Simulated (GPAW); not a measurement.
# Settings that the conductance of ethane-1,2-dithiol between two Pt chains needs, part 3 of 4

Wanted: a convergence study of zero-bias transport through ethane-1,2-dithiol between two Pt chains, with run times.

GPAW 26.7.0; GPAW LCAO, PAW setups; Landauer transmission from Green's functions with principal layers (ASE), zero bias.

So far, transmission at the Fermi level (one spin): step 2 (base settings) 0.569; step 9 (grid spacing 0.26 Å) 0.569; step 10 (grid spacing 0.22 Å) 0.569; step 11 (grid spacing 0.16 Å) 0.569; step 14 (another cell) 0.715.

**15. Width of the vacuum box**

The cell differs from the one that the last finished run ended in (a 5.397 → 6.397 Å, b 5.000 → 6.000 Å).

Contents of run.py:

```python
import json
import numpy as np
from ase import Atoms
from ase.transport.calculators import TransportCalculator
from gpaw import GPAW, FermiDirac
from gpaw.lcao.tools import get_lcao_hamiltonian
from scipy.linalg import eigh

# The junction with lead layers at both ends, along the third cell vector
device = Atoms(
    ['Pt', 'Pt', 'Pt', 'Pt', 'Pt', 'Pt', 'Pt', 'S', 'H', 'C', 'H', 'H', 'C', 'H', 'S', 'Pt', 'Pt', 'Pt', 'Pt', 'Pt', 'Pt', 'Pt'],
    positions=[
        [3.19843, 3.00000, 1.20000],
        [3.19843, 3.00000, 3.60000],
        [3.19843, 3.00000, 6.00000],
        [3.19843, 3.00000, 8.40000],
        [3.19843, 3.00000, 10.80000],
        [3.19843, 3.00000, 13.20000],
        [3.19843, 3.00000, 15.60000],
        [3.89357, 3.70178, 17.73232],
        [4.17995, 1.88930, 19.27329],
        [3.88707, 2.93863, 19.38442],
        [1.75000, 2.55497, 19.42131],
        [4.64687, 3.44504, 19.98897],
        [2.50980, 3.06138, 20.02587],
        [2.21692, 4.11070, 20.13699],
        [2.50329, 2.29822, 21.67796],
        [3.19843, 3.00000, 23.81028],
        [3.19843, 3.00000, 26.21028],
        [3.19843, 3.00000, 28.61028],
        [3.19843, 3.00000, 31.01028],
        [3.19843, 3.00000, 33.41028],
        [3.19843, 3.00000, 35.81028],
        [3.19843, 3.00000, 38.21028]],
    cell=[[6.39687, 0.0, 0.0], [0.0, 6.0, 0.0], [0.0, 0.0, 39.41028]],
    pbc=True)

# One principal layer of the lead: the first 5 atoms of the device
lead = Atoms(
    ['Pt', 'Pt', 'Pt', 'Pt', 'Pt'],
    positions=[
        [3.19843, 3.00000, 1.20000],
        [3.19843, 3.00000, 3.60000],
        [3.19843, 3.00000, 6.00000],
        [3.19843, 3.00000, 8.40000],
        [3.19843, 3.00000, 10.80000]],
    cell=[[6.39687, 0.0, 0.0], [0.0, 6.0, 0.0], [0.0, 0.0, 12.0]],
    pbc=True)

settings = dict(mode='lcao', basis='dzp', xc='LDA', h=0.2,
                occupations=FermiDirac(0.1), maxiter=250,
                mixer=dict(beta=0.1, nmaxold=8, weight=100.0),
                convergence=dict(density=0.0001))
energies = np.arange(-3, 3 + 1e-9, 0.075)
eta = 0.0001
n1, n2 = 1, 1
# k and -k transmit alike, so half of the mesh across the current serves
mesh = [(i, j) for i in range(n1) for j in range(n2) if (i, j) <= (-i % n1, -j % n2)]
weights = np.array([1 if (i, j) == (-i % n1, -j % n2) else 2 for i, j in mesh]) / (n1 * n2)

# [... helper functions left out ...]
fermi_lead = ground_state(lead, (1, 1, 10), 'lead.txt')
fermi_device = ground_state(device, (1, 1, 2), 'device.txt')
# [... loop over the mesh left out, but for ...]
        # Shift the lead onto the potential of the device's first layer
        shift = ((H[:, 0, 0] - H0[:, 0, 0]) / S0[0, 0]).real.mean()
# [...]
kT = 8.617333e-5 * 300
bias = [0.1, 0.2, 0.5, 1.0, 1.5, 2.0]
# [... integrals and printing left out ...]
```

The run is started by

```sh
> OMP_NUM_THREADS=1 OPENBLAS_NUM_THREADS=2 python run.py
```

Output:

```text
basis functions: device 450, principal layer 135
Fermi level: lead -3.4866 eV, device -3.3102 eV; lead shifted by 0.0053 eV
largest coupling past the next layer 8.32e-06 eV, largest misfit of the first layer 0.209 eV
  E-E_F (eV)   T (one spin)  [channel counts left out]
    -3.000    1.8569e-01
    -2.925    1.8982e-01
    -2.850    1.9529e-01
    -2.775    2.0218e-01
    -2.700    2.1067e-01
    -2.625    2.2085e-01
    -2.550    2.3273e-01
    -2.475    2.4614e-01
    -2.400    2.6069e-01
    -2.325    2.7589e-01
    -2.250    2.9118e-01
    -2.175    3.0610e-01
    -2.100    3.2031e-01
    -2.025    3.3353e-01
    -1.950    3.4550e-01
    -1.875    3.5568e-01
[...]
2.475    3.8866e-04
     2.550    4.3955e-04
     2.625    4.9600e-04
     2.700    5.5854e-04
     2.775    6.2768e-04
     2.850    7.0393e-04
     2.925    7.8782e-04
     3.000    8.7984e-04
conductance at 300 K: 0.59097 G0 a cell; thermopower 8.156 uV/K
current from the zero-bias T(E) at 0.1 V: 4.5734 uA
current from the zero-bias T(E) at 0.2 V: 9.1168 uA
current from the zero-bias T(E) at 0.5 V: 22.17 uA
current from the zero-bias T(E) at 1.0 V: 38.067 uA
current from the zero-bias T(E) at 1.5 V: 50.625 uA
current from the zero-bias T(E) at 2.0 V: 60.454 uA
```

The job ended after 3.4 min (2 threads of Intel Xeon 6975P-C (Granite Rapids), shared host; peak memory 1.2 GiB).

Numbers from this step:

```
conductance                                    : 0.5910 G₀
thermopower                                    : 8.156 μV/K
largest coupling past the next principal layer : 8.32e-6 eV
largest misfit of the first principal layer    : 0.2085 eV
shift that aligns the lead                     : 0.005272 eV
transmission at the Fermi level (one spin)     : 0.5941
```

One spin. The transmission, zone mean by energy, zero at the Fermi level:

| energy (eV) | transmission, zone mean |
| --- | --- |
| -3.0000 | 0.186 |
| -2.7750 | 0.202 |
| -2.4750 | 0.246 |
| -2.2500 | 0.291 |
| -2.0250 | 0.334 |
| -1.7250 | 0.365 |
| -1.5000 | 0.396 |
| -1.2750 | 0.405 |
| -0.9750 | 0.444 |
| -0.7500 | 0.555 |
| -0.5250 | 0.562 |
| -0.2250 | 0.736 |
| 0.0000 | 0.594 |
| 0.2250 | 0.397 |
| 0.5250 | 0.135 |
| 0.7500 | 0.00271 |
| 0.9750 | 2.4e-4 |
| 1.2750 | 9.2e-5 |
| 1.5000 | 8.8e-5 |
| 1.7250 | 1.1e-4 |
| 2.0250 | 1.8e-4 |
| 2.2500 | 2.7e-4 |
| 2.4750 | 3.9e-4 |
| 2.7750 | 6.3e-4 |
| 3.0000 | 8.8e-4 |

Not self-consistent under bias; the bias window is split evenly. The current through one cell, from the zero-bias transmission by bias:

| bias (V) | current through one cell, from the zero-bias transmission (μA) |
| --- | --- |
| 0.100 | 4.57 |
| 0.200 | 9.12 |
| 0.500 | 22.2 |
| 1.000 | 38.1 |
| 1.500 | 50.6 |
| 2.000 | 60.5 |

The conductance, 0.591 G₀, lies 4.5 % above that of the base run.

**16. Width of the vacuum box**

The cell differs from the one that the last finished run ended in (a 6.397 → 7.897 Å, b 6.000 → 7.500 Å).

Contents of run.py:

```python
import json
import numpy as np
from ase import Atoms
from ase.transport.calculators import TransportCalculator
from gpaw import GPAW, FermiDirac
from gpaw.lcao.tools import get_lcao_hamiltonian
from scipy.linalg import eigh

# The junction with lead layers at both ends, along the third cell vector
device = Atoms(
    ['Pt', 'Pt', 'Pt', 'Pt', 'Pt', 'Pt', 'Pt', 'S', 'H', 'C', 'H', 'H', 'C', 'H', 'S', 'Pt', 'Pt', 'Pt', 'Pt', 'Pt', 'Pt', 'Pt'],
    positions=[
        [3.94843, 3.75000, 1.20000],
        [3.94843, 3.75000, 3.60000],
        [3.94843, 3.75000, 6.00000],
        [3.94843, 3.75000, 8.40000],
        [3.94843, 3.75000, 10.80000],
        [3.94843, 3.75000, 13.20000],
        [3.94843, 3.75000, 15.60000],
        [4.64357, 4.45178, 17.73232],
        [4.92995, 2.63930, 19.27329],
        [4.63707, 3.68863, 19.38442],
        [2.50000, 3.30497, 19.42131],
        [5.39687, 4.19504, 19.98897],
        [3.25980, 3.81138, 20.02587],
        [2.96692, 4.86070, 20.13699],
        [3.25329, 3.04822, 21.67796],
        [3.94843, 3.75000, 23.81028],
        [3.94843, 3.75000, 26.21028],
        [3.94843, 3.75000, 28.61028],
        [3.94843, 3.75000, 31.01028],
        [3.94843, 3.75000, 33.41028],
        [3.94843, 3.75000, 35.81028],
        [3.94843, 3.75000, 38.21028]],
    cell=[[7.89687, 0.0, 0.0], [0.0, 7.5, 0.0], [0.0, 0.0, 39.41028]],
    pbc=True)

# One principal layer of the lead: the first 5 atoms of the device
lead = Atoms(
    ['Pt', 'Pt', 'Pt', 'Pt', 'Pt'],
    positions=[
        [3.94843, 3.75000, 1.20000],
        [3.94843, 3.75000, 3.60000],
        [3.94843, 3.75000, 6.00000],
        [3.94843, 3.75000, 8.40000],
        [3.94843, 3.75000, 10.80000]],
    cell=[[7.89687, 0.0, 0.0], [0.0, 7.5, 0.0], [0.0, 0.0, 12.0]],
    pbc=True)

settings = dict(mode='lcao', basis='dzp', xc='LDA', h=0.2,
                occupations=FermiDirac(0.1), maxiter=250,
                mixer=dict(beta=0.1, nmaxold=8, weight=100.0),
                convergence=dict(density=0.0001))
energies = np.arange(-3, 3 + 1e-9, 0.075)
eta = 0.0001
n1, n2 = 1, 1
# k and -k transmit alike, so half of the mesh across the current serves
mesh = [(i, j) for i in range(n1) for j in range(n2) if (i, j) <= (-i % n1, -j % n2)]
weights = np.array([1 if (i, j) == (-i % n1, -j % n2) else 2 for i, j in mesh]) / (n1 * n2)

# [... helper functions left out ...]
fermi_lead = ground_state(lead, (1, 1, 10), 'lead.txt')
fermi_device = ground_state(device, (1, 1, 2), 'device.txt')
# [... loop over the mesh left out, but for ...]
        # Shift the lead onto the potential of the device's first layer
        shift = ((H[:, 0, 0] - H0[:, 0, 0]) / S0[0, 0]).real.mean()
# [...]
kT = 8.617333e-5 * 300
bias = [0.1, 0.2, 0.5, 1.0, 1.5, 2.0]
# [... integrals and printing left out ...]
```

Output:

```text
basis functions: device 450, principal layer 135
Fermi level: lead -4.3794 eV, device -4.2243 eV; lead shifted by 0.0074 eV
largest coupling past the next layer 8.32e-06 eV, largest misfit of the first layer 0.224 eV
  E-E_F (eV)   T (one spin)  [channel counts left out]
    -3.000    1.9085e-01
    -2.925    1.9493e-01
    -2.850    2.0031e-01
[...]
2.925    3.1917e-04
     3.000    3.5860e-04
conductance at 300 K: 0.5631 G0 a cell; thermopower 7.996 uV/K
current from the zero-bias T(E) at 0.1 V: 4.3573 uA
current from the zero-bias T(E) at 0.2 V: 8.6838 uA
current from the zero-bias T(E) at 0.5 V: 21.148 uA
current from the zero-bias T(E) at 1.0 V: 36.911 uA
current from the zero-bias T(E) at 1.5 V: 49.331 uA
current from the zero-bias T(E) at 2.0 V: 58.943 uA
```

Run time: 2.4 min. Hardware: 2 threads; peak memory 1.4 GiB.

One spin. Transmission, zone mean against energy, zero at the Fermi level:

| energy (eV) | transmission, zone mean |
| --- | --- |
| -3.00 | 0.191 |
| -2.85 | 0.200 |
| -2.70 | 0.216 |
| -2.55 | 0.238 |
| -2.33 | 0.282 |
| -2.17 | 0.312 |
| -2.02 | 0.339 |
| -1.88 | 0.360 |
| -1.73 | 0.371 |
| -1.57 | 0.353 |
| -1.35 | 0.405 |
| -1.20 | 0.396 |
| -1.05 | 0.419 |
| -0.90 | 0.488 |
| -0.75 | 0.546 |
| -0.60 | 0.557 |
| -0.38 | 0.581 |
| -0.23 | 0.702 |
| -0.07 | 0.606 |
| 0.00 | 0.566 |
| 0.07 | 0.516 |
| 0.23 | 0.378 |
| 0.38 | 0.183 |
| 0.60 | 0.112 |
| 0.75 | 0.00314 |
| 0.90 | 3.8e-4 |
| 1.05 | 1.2e-4 |
| 1.20 | 5.8e-5 |
| 1.35 | 3.7e-5 |
| 1.57 | 3.1e-5 |
| 1.73 | 3.5e-5 |
| 1.88 | 4.4e-5 |
| 2.02 | 5.9e-5 |
| 2.17 | 8.0e-5 |
| 2.33 | 1.1e-4 |
| 2.55 | 1.7e-4 |
| 2.70 | 2.2e-4 |
| 2.85 | 2.8e-4 |
| 3.00 | 3.6e-4 |

The conductance, 0.563 G₀, lies 0.5 % below that of the base run.

**17. Varying the width of the vacuum box, box 11.4 × 11 Å**

The cell differs from the one that the last finished run ended in (a 7.897 → 11.397 Å, b 7.500 → 11.000 Å).

Contents of run.py:

```python
import json
import numpy as np
from ase import Atoms
from ase.transport.calculators import TransportCalculator
from gpaw import GPAW, FermiDirac
from gpaw.lcao.tools import get_lcao_hamiltonian
from scipy.linalg import eigh

# The junction with lead layers at both ends, along the third cell vector
device = Atoms(
    ['Pt', 'Pt', 'Pt', 'Pt', 'Pt', 'Pt', 'Pt', 'S', 'H', 'C', 'H', 'H', 'C', 'H', 'S', 'Pt', 'Pt', 'Pt', 'Pt', 'Pt', 'Pt', 'Pt'],
    positions=[
        [5.69843, 5.50000, 1.20000],
        [5.69843, 5.50000, 3.60000],
        [5.69843, 5.50000, 6.00000],
        [5.69843, 5.50000, 8.40000],
        [5.69843, 5.50000, 10.80000],
        [5.69843, 5.50000, 13.20000],
        [5.69843, 5.50000, 15.60000],
        [6.39357, 6.20178, 17.73232],
        [6.67995, 4.38930, 19.27329],
        [6.38707, 5.43863, 19.38442],
        [4.25000, 5.05497, 19.42131],
        [7.14687, 5.94504, 19.98897],
        [5.00980, 5.56138, 20.02587],
        [4.71692, 6.61070, 20.13699],
        [5.00329, 4.79822, 21.67796],
        [5.69843, 5.50000, 23.81028],
        [5.69843, 5.50000, 26.21028],
        [5.69843, 5.50000, 28.61028],
        [5.69843, 5.50000, 31.01028],
        [5.69843, 5.50000, 33.41028],
        [5.69843, 5.50000, 35.81028],
        [5.69843, 5.50000, 38.21028]],
    cell=[[11.39687, 0.0, 0.0], [0.0, 11.0, 0.0], [0.0, 0.0, 39.41028]],
    pbc=True)

# One principal layer of the lead: the first 5 atoms of the device
lead = Atoms(
    ['Pt', 'Pt', 'Pt', 'Pt', 'Pt'],
    positions=[
        [5.69843, 5.50000, 1.20000],
        [5.69843, 5.50000, 3.60000],
        [5.69843, 5.50000, 6.00000],
        [5.69843, 5.50000, 8.40000],
        [5.69843, 5.50000, 10.80000]],
    cell=[[11.39687, 0.0, 0.0], [0.0, 11.0, 0.0], [0.0, 0.0, 12.0]],
    pbc=True)

settings = dict(mode='lcao', basis='dzp', xc='LDA', h=0.2,
                occupations=FermiDirac(0.1), maxiter=250,
                mixer=dict(beta=0.1, nmaxold=8, weight=100.0),
                convergence=dict(density=0.0001))
energies = np.arange(-3, 3 + 1e-9, 0.075)
eta = 0.0001
n1, n2 = 1, 1
# k and -k transmit alike, so half of the mesh across the current serves
mesh = [(i, j) for i in range(n1) for j in range(n2) if (i, j) <= (-i % n1, -j % n2)]
weights = np.array([1 if (i, j) == (-i % n1, -j % n2) else 2 for i, j in mesh]) / (n1 * n2)

# [... helper functions left out ...]
fermi_lead = ground_state(lead, (1, 1, 10), 'lead.txt')
fermi_device = ground_state(device, (1, 1, 2), 'device.txt')
# [... loop over the mesh left out, but for ...]
        # Shift the lead onto the potential of the device's first layer
        shift = ((H[:, 0, 0] - H0[:, 0, 0]) / S0[0, 0]).real.mean()
# [...]
kT = 8.617333e-5 * 300
bias = [0.1, 0.2, 0.5, 1.0, 1.5, 2.0]
# [... integrals and printing left out ...]
```

Output:

```text
basis functions: device 450, principal layer 135
Fermi level: lead -5.3335 eV, device -5.1866 eV; lead shifted by 0.0056 eV
largest coupling past the next layer 8.32e-06 eV, largest misfit of the first layer 0.216 eV
  E-E_F (eV)   T (one spin)  [channel counts left out]
    -3.000    1.9245e-01
    -2.925    1.9617e-01
    -2.850    2.0131e-01
[...]
2.925    2.0421e-04
     3.000    2.2916e-04
conductance at 300 K: 0.56976 G0 a cell; thermopower 7.87 uV/K
current from the zero-bias T(E) at 0.1 V: 4.4091 uA
current from the zero-bias T(E) at 0.2 V: 8.7885 uA
current from the zero-bias T(E) at 0.5 V: 21.397 uA
current from the zero-bias T(E) at 1.0 V: 37.299 uA
current from the zero-bias T(E) at 1.5 V: 49.803 uA
current from the zero-bias T(E) at 2.0 V: 59.385 uA
```

Wall time 2.3 min (2 threads); peak memory 2 GiB.

One spin. Transmission, zone mean against energy, zero at the Fermi level:

energy (eV), transmission, zone mean and a bar:
```
    -3.00      0.192 ########
    -2.85      0.201 #########
    -2.70      0.216 #########
    -2.55      0.238 ##########
    -2.33      0.281 ############
    -2.17      0.310 #############
    -2.02      0.337 ##############
    -1.88      0.358 ###############
    -1.73      0.368 ################
    -1.57      0.349 ###############
    -1.35      0.403 #################
    -1.20      0.392 #################
    -1.05      0.417 ##################
    -0.90      0.487 #####################
    -0.75      0.546 #######################
    -0.60      0.558 ########################
    -0.38      0.585 #########################
    -0.23      0.707 ##############################
    -0.07      0.613 ##########################
     0.00      0.573 ########################
     0.07      0.523 ######################
     0.23      0.384 ################
     0.38      0.187 ########
     0.60      0.117 #####
     0.75      0.003 
     0.90      0.000 
     1.05      0.000 
     1.20      0.000 
     1.35      0.000 
     1.57      0.000 
     1.73      0.000 
     1.88      0.000 
     2.02      0.000 
     2.17      0.000 
     2.33      0.000 
     2.55      0.000 
     2.70      0.000 
     2.85      0.000 
     3.00      0.000
```

The conductance, 0.570 G₀, lies 0.7 % above that of the base run.

**18. Varying the width of the vacuum box, box 13.4 × 13 Å**

The cell differs from the one that the last finished run ended in (a 11.397 → 13.397 Å, b 11.000 → 13.000 Å).

Contents of run.py:

```python
import json
import numpy as np
from ase import Atoms
from ase.transport.calculators import TransportCalculator
from gpaw import GPAW, FermiDirac
from gpaw.lcao.tools import get_lcao_hamiltonian
from scipy.linalg import eigh

# The junction with lead layers at both ends, along the third cell vector
device = Atoms(
    ['Pt', 'Pt', 'Pt', 'Pt', 'Pt', 'Pt', 'Pt', 'S', 'H', 'C', 'H', 'H', 'C', 'H', 'S', 'Pt', 'Pt', 'Pt', 'Pt', 'Pt', 'Pt', 'Pt'],
    positions=[
        [6.69843, 6.50000, 1.20000],
        [6.69843, 6.50000, 3.60000],
        [6.69843, 6.50000, 6.00000],
        [6.69843, 6.50000, 8.40000],
        [6.69843, 6.50000, 10.80000],
        [6.69843, 6.50000, 13.20000],
        [6.69843, 6.50000, 15.60000],
        [7.39357, 7.20178, 17.73232],
        [7.67995, 5.38930, 19.27329],
        [7.38707, 6.43863, 19.38442],
        [5.25000, 6.05497, 19.42131],
        [8.14687, 6.94504, 19.98897],
        [6.00980, 6.56138, 20.02587],
        [5.71692, 7.61070, 20.13699],
        [6.00329, 5.79822, 21.67796],
        [6.69843, 6.50000, 23.81028],
        [6.69843, 6.50000, 26.21028],
        [6.69843, 6.50000, 28.61028],
        [6.69843, 6.50000, 31.01028],
        [6.69843, 6.50000, 33.41028],
        [6.69843, 6.50000, 35.81028],
        [6.69843, 6.50000, 38.21028]],
    cell=[[13.39687, 0.0, 0.0], [0.0, 13.0, 0.0], [0.0, 0.0, 39.41028]],
    pbc=True)

# One principal layer of the lead: the first 5 atoms of the device
lead = Atoms(
    ['Pt', 'Pt', 'Pt', 'Pt', 'Pt'],
    positions=[
        [6.69843, 6.50000, 1.20000],
        [6.69843, 6.50000, 3.60000],
        [6.69843, 6.50000, 6.00000],
        [6.69843, 6.50000, 8.40000],
        [6.69843, 6.50000, 10.80000]],
    cell=[[13.39687, 0.0, 0.0], [0.0, 13.0, 0.0], [0.0, 0.0, 12.0]],
    pbc=True)

settings = dict(mode='lcao', basis='dzp', xc='LDA', h=0.2,
                occupations=FermiDirac(0.1), maxiter=250,
                mixer=dict(beta=0.1, nmaxold=8, weight=100.0),
                convergence=dict(density=0.0001))
energies = np.arange(-3, 3 + 1e-9, 0.075)
eta = 0.0001
n1, n2 = 1, 1
# k and -k transmit alike, so half of the mesh across the current serves
mesh = [(i, j) for i in range(n1) for j in range(n2) if (i, j) <= (-i % n1, -j % n2)]
weights = np.array([1 if (i, j) == (-i % n1, -j % n2) else 2 for i, j in mesh]) / (n1 * n2)

# [... helper functions left out ...]
fermi_lead = ground_state(lead, (1, 1, 10), 'lead.txt')
fermi_device = ground_state(device, (1, 1, 2), 'device.txt')
# [... loop over the mesh left out, but for ...]
        # Shift the lead onto the potential of the device's first layer
        shift = ((H[:, 0, 0] - H0[:, 0, 0]) / S0[0, 0]).real.mean()
# [...]
kT = 8.617333e-5 * 300
bias = [0.1, 0.2, 0.5, 1.0, 1.5, 2.0]
# [... integrals and printing left out ...]
```

Output:

```text
basis functions: device 450, principal layer 135
Fermi level: lead -5.5792 eV, device -5.4331 eV; lead shifted by 0.0038 eV
largest coupling past the next layer 8.32e-06 eV, largest misfit of the first layer 0.213 eV
  E-E_F (eV)   T (one spin)  [channel counts left out]
    -3.000    1.9294e-01
    -2.925    1.9658e-01
    -2.850    2.0166e-01
[...]
2.925    2.0241e-04
     3.000    2.2694e-04
conductance at 300 K: 0.57246 G0 a cell; thermopower 7.693 uV/K
current from the zero-bias T(E) at 0.1 V: 4.4295 uA
current from the zero-bias T(E) at 0.2 V: 8.8261 uA
current from the zero-bias T(E) at 0.5 V: 21.463 uA
current from the zero-bias T(E) at 1.0 V: 37.387 uA
current from the zero-bias T(E) at 1.5 V: 49.91 uA
current from the zero-bias T(E) at 2.0 V: 59.497 uA
```

Wall time 2.7 min (2 threads); peak memory 2.5 GiB.

One spin. The transmission, zone mean by energy, zero at the Fermi level:

| energy (eV) | transmission, zone mean |
| --- | --- |
| -3.0000 | 0.193 |
| -2.7750 | 0.208 |
| -2.4750 | 0.252 |
| -2.2500 | 0.295 |
| -2.0250 | 0.336 |
| -1.7250 | 0.368 |
| -1.5000 | 0.377 |
| -1.2750 | 0.387 |
| -0.9750 | 0.426 |
| -0.7500 | 0.546 |
| -0.5250 | 0.549 |
| -0.2250 | 0.707 |
| 0.0000 | 0.576 |
| 0.2250 | 0.386 |
| 0.5250 | 0.144 |
| 0.7500 | 0.00309 |
| 0.9750 | 1.7e-4 |
| 1.2750 | 2.8e-5 |
| 1.5000 | 1.6e-5 |
| 1.7250 | 1.8e-5 |
| 2.0250 | 3.2e-5 |
| 2.2500 | 5.4e-5 |
| 2.4750 | 8.9e-5 |
| 2.7750 | 1.6e-4 |
| 3.0000 | 2.3e-4 |

The conductance, 0.572 G₀, lies 1.2 % above that of the base run.

**19. Convergence in the width of the vacuum box**

The runs and the base run on one axis.

This step: convergence of the conductance (GPAW 26.7.0).

The conductance by width of the vacuum box:

| width of the vacuum box (Å) | conductance (G₀) |
| --- | --- |
| 5.00 | 0.711 |
| 6.00 | 0.591 |
| 7.50 | 0.563 |
| 9.00 | 0.566 |
| 11.00 | 0.570 |
| 13.00 | 0.572 |

(Continued in part 4 of 4.)

[Logs are printed without paths, hosts, clocks, repeated set-up lines and the standing remarks that a program may print on its own settings, such as how far it seeks lower states.]

[Hosts, paths, dates, database ids (printed as entryN), source tags and the programs' standing remarks are cut or masked in the printed files.]
